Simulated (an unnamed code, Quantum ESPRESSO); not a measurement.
# Band line-up of the InP/MgSe(110) superlattice, 5 + 5 layers, a = 5.855 Å, part 7 of 7

Aim: valence and conduction offsets of the InP/MgSe(110) superlattice, 5 + 5 layers, a = 5.855 Å from the line-up of mean potentials.

Quantum ESPRESSO 7.5; plane-wave DFT, LDA, GBRV ultrasoft pseudopotentials; cross-check by the unnamed code with PAW datasets.

So far. Step 11 (SCF with pw.x of the superlattice): The run needed 28 iterations to bring the estimated error under 1e-07 Ry; the largest force on any atom, held or free, is 1.19 eV/Å. Step 14 (Projections on atomic orbitals): The atomic orbitals miss 0.5 % of the occupied states; for empty states the projections can miss much more.

## (18) Offsets by the unnamed code's align-bands

Level of this step: band offsets by dft align-bands; plane-wave DFT, LDA, unnamed-code PAW (unnamed code).

File align.yaml:

```yaml
offset:
  left:
    bulk: { run: az.a.run }
    window: [2.070055101924, 6.210165305771]
    period: 4.140110203847
  right:
    bulk: { run: az.b.run }
    window: [12.42033061154, 16.56044081539]
    period: 4.140110203847
  interface: { run: relax.run, axis: 3 }
```

On the command line:

```sh
dft align-bands align.yaml -- --threads 4 --pin off
```

What it wrote:

```text
Error: offset.left.bulk (az.a.run): the run's report holds no band edges: run a crystal with a gap at scf.occupations.method: fixed (a smearing can hide a gap that it is not narrow beside), with an empty band (scf.n_extra_bands) and scf.self_checks: high or output.eigenvalues: true, and of a metal say metal: true
```

Wall time 0.04 s (4 threads of Arm Neoverse V1, shared host).

The input was rejected at the start.

The program's message: “Error: offset.left.bulk (az.a.run): the run's report holds no band edges: run a crystal with a gap at scf.occupations.method: fixed (a smearing can hide a gap that it is not narrow beside), with an em …”

## (19) Ground state of bulk MgSe, with smearing = mp, degauss = 0.01 and conv_thr = 1e-06

A sensitivity test on the input.

Level of this step: plane-wave DFT, LDA, GBRV ultrasoft pseudopotentials (Quantum ESPRESSO 7.5).

File b.w0.in:

```
&control
  prefix = 'b.w0'
  outdir = './out'
  pseudo_dir = './pseudo'
  calculation = 'scf'
  tprnfor = .true.
/
&system
  ibrav = 0
  nat = 4
  ntyp = 2
  ecutwfc = 40
  ecutrho = 200
  occupations = 'smearing'
  smearing = 'mp'
  degauss = 0.01
/
&electrons
  conv_thr = 1e-06
  mixing_beta = 0.5
  electron_maxstep = 120
/
ATOMIC_SPECIES
  Mg  24.3050  mg_lda_v1.4.uspp.F.UPF
  Se  78.9710  se_lda_v1.uspp.F.UPF
CELL_PARAMETERS angstrom
  5.85500000000000 0.00000000000000 0.00000000000000
  0.00000000000000 4.14011020384724 0.00000000000000
  0.00000000000000 0.00000000000000 4.14011020384724
ATOMIC_POSITIONS crystal
  Mg  0.000000000000 0.000000000000 0.000000000000
  Se  0.250000000000 0.500000000000 0.000000000000
  Mg  0.500000000000 0.500000000000 0.500000000000
  Se  0.750000000000 0.000000000000 0.500000000000
K_POINTS automatic
  6 8 8 0 0 0
```

On the command line:

```sh
OMP_NUM_THREADS=1 mpirun -n 4 pw.x -nk 4 -in b.w0.in > b.w0.out
```

What it wrote:

```text
[banner, memory and clock lines left out]
Program PWSCF v.7.5 starts
[citation notice left out]

[...]
Message from routine setup:
[...]
bravais-lattice index     =            0
     lattice parameter (alat)  =      11.0643  a.u.
     unit-cell volume          =     677.2473 (a.u.)^3
     number of atoms/cell      =            4
     number of atomic types    =            2
     number of electrons       =        32.00
     number of Kohn-Sham states=           20
     kinetic-energy cutoff     =      40.0000  Ry
     charge density cutoff     =     200.0000  Ry
     scf convergence threshold =      1.0E-06
     mixing beta               =       0.5000
     number of iterations used =            8  plain     mixing
     Exchange-correlation= SLA  PZ   NOGX NOGC
                           (   1   1   0   0   0   0   0)

[...]
PseudoPot. # 1 for Mg read from file:
     ./pseudo/mg_lda_v1.4.uspp.F.UPF
     Pseudo is Ultrasoft, Zval = 10.0
     Generated by new atomic code, or converted to UPF format
     Using radial grid of  821 points,  7 beta functions with:
                l(1) =   0
                l(2) =   0
                l(3) =   0
                l(4) =   1
                l(5) =   1
                l(6) =   2
                l(7) =   2
     Q(r) pseudized with  8 coefficients,  rinner =    1.200   1.200   1.200
                                                       1.200   1.200

     PseudoPot. # 2 for Se read from file:
     ./pseudo/se_lda_v1.uspp.F.UPF
     Pseudo is Ultrasoft + core correction, Zval =  6.0
     Generated by new atomic code, or converted to UPF format
     Using radial grid of  877 points,  6 beta functions with:
                l(1) =   0
                l(2) =   0
                l(3) =   1
                l(4) =   1
                l(5) =   2
                l(6) =   2
     Q(r) pseudized with  8 coefficients,  rinner =    1.300   1.300   1.300
                                                       1.300   1.300

     atomic species   valence    mass     pseudopotential
     Mg               10.00    24.30500     Mg( 1.00)
     Se                6.00    78.97100     Se( 1.00)

      8 Sym. Ops. (no inversion) found

[...]
number of k points=    60  Methfessel-Paxton smearing, width (Ry)=  0.0100
[...]
Dense  grid:    32437 G-vectors     FFT dimensions: (  50,  36,  36)

     Smooth grid:    23149 G-vectors     FFT dimensions: (  45,  32,  32)

     Initial potential from superposition of free atoms

     starting charge      31.3995, renormalised to      32.0000
     Starting wfcs are   18 randomized atomic wfcs +    2 random wfcs

     Self-consistent Calculation

     iteration #  1     ecut=    40.00 Ry     beta= 0.50
     Davidson diagonalization with overlap
     ethr =  1.00E-02,  avg # of iterations =  6.1

     Threshold (ethr) on eigenvalues was too large:
     Diagonalizing with lowered threshold

     Davidson diagonalization with overlap
     ethr =  9.50E-04,  avg # of iterations =  1.1

     total energy              =    -336.81274388 Ry
     estimated scf accuracy    <       0.30105281 Ry

     iteration #  2     ecut=    40.00 Ry     beta= 0.50
[...]
total energy              =    -336.86283172 Ry
     estimated scf accuracy    <       0.01452745 Ry

     iteration #  3     ecut=    40.00 Ry     beta= 0.50
[...]
total energy              =    -336.86300198 Ry
     estimated scf accuracy    <       0.00246058 Ry

     iteration #  4     ecut=    40.00 Ry     beta= 0.50
[...]
total energy              =    -336.86310775 Ry
     estimated scf accuracy    <       0.00010384 Ry

     iteration #  5     ecut=    40.00 Ry     beta= 0.50
[...]
total energy              =    -336.86313281 Ry
     estimated scf accuracy    <       0.00000201 Ry

     iteration #  6     ecut=    40.00 Ry     beta= 0.50
[...]
End of self-consistent calculation

          k = 0.0000 0.0000 0.0000 (  2887 PWs)   bands (ev):

   -70.4333 -70.4327 -37.8721 -37.8710 -37.8710 -37.8702 -37.8701 -37.8701
    -8.7214  -7.8942  -0.0207   1.9216   1.9216   3.1071   3.1071   3.1071
     5.6893   6.3255   7.8967  10.2226

          k = 0.0000 0.0000 0.1768 (  2890 PWs)   bands (ev):

   -70.4333 -70.4327 -37.8721 -37.8711 -37.8710 -37.8703 -37.8702 -37.8701
    -8.6669  -7.8935   0.0712   1.5832   1.9855   2.5342   2.9877   3.0958
     6.2808   6.6586   8.3330  10.0370

[...]
the Fermi energy is     3.9123 ev

!    total energy              =    -336.86313548 Ry
     estimated scf accuracy    <       0.00000016 Ry
     smearing contrib. (-TS)   =       0.00000000 Ry
     internal energy E=F+TS    =    -336.86313548 Ry

     The total energy is F=E-TS. E is the sum of the following terms:
     one-electron contribution =    -231.39939018 Ry
     hartree contribution      =     116.30327315 Ry
     xc contribution           =     -91.66018183 Ry
     ewald contribution        =    -130.10683662 Ry

     convergence has been achieved in   6 iterations

     Forces acting on atoms (cartesian axes, Ry/au):

     atom    1 type  1   force =     0.00000000    0.00000000    0.00000000
     atom    2 type  2   force =     0.00001888    0.00000000    0.00000000
     atom    3 type  1   force =     0.00000000    0.00000000    0.00000000
     atom    4 type  2   force =    -0.00001888    0.00000000    0.00000000

     Total force =     0.000027     Total SCF correction =     0.000208
     SCF correction compared to forces is large: reduce conv_thr to get better values

[...]
```

Beside the run it was changed from:

| quantity | this run | unchanged run | difference |
| --- | --- | --- | --- |
| free energy (eV) | -4583.256 | -4583.256 | 1.2e-6 |
| SCF iterations | 6 | 7 |  |

The free energy moves by +0.00031 meV an atom.

## (20) What came out

```
valence top of MgSe less that of InP       : -1.72 eV
conduction bottom of MgSe less that of InP : 0.38 eV
gap of bulk InP along the path             : 0.47 eV
gap of bulk MgSe along the path            : 2.58 eV
```

**Reading.** The valence top of MgSe lies 1.72 eV below that of InP, and its conduction bottom 0.38 eV above (LDA, GBRV ultrasoft). At this level the alignment is straddling (type I): one gap lies inside the other. The conduction bottom lies at Γ in InP and at Γ in MgSe. The atoms are held on ideal sites, so the interface is not relaxed. The thickness of the layers was not varied. Both crystals are held cubic at a = 5.855 Å, a typed value between or near their lattice constants, which no run here tested; a real film grown on one of them would be clamped in the plane and relax along the normal. Semilocal gaps are too small and can put the valleys in the wrong order, which spoils the conduction offset more than the valence offset. Spin-orbit coupling is left out; depending on the atoms that carry the levels of interest, it can split and shift them by tens to hundreds of meV.

[Logs are printed without paths, hosts, clocks, repeated set-up lines and the standing remarks that a program may print on its own settings, such as how far it seeks lower states.]

[Hosts, paths, dates, database ids (printed as entryN), source tags and the programs' standing remarks are cut or masked in the printed files.]

[Maps of the electrostatic potential energy from the unnamed code leave out the sawtooth potential of an applied field or a dipole correction, so their vacuum need not be flat; planar profiles and work functions include it.]
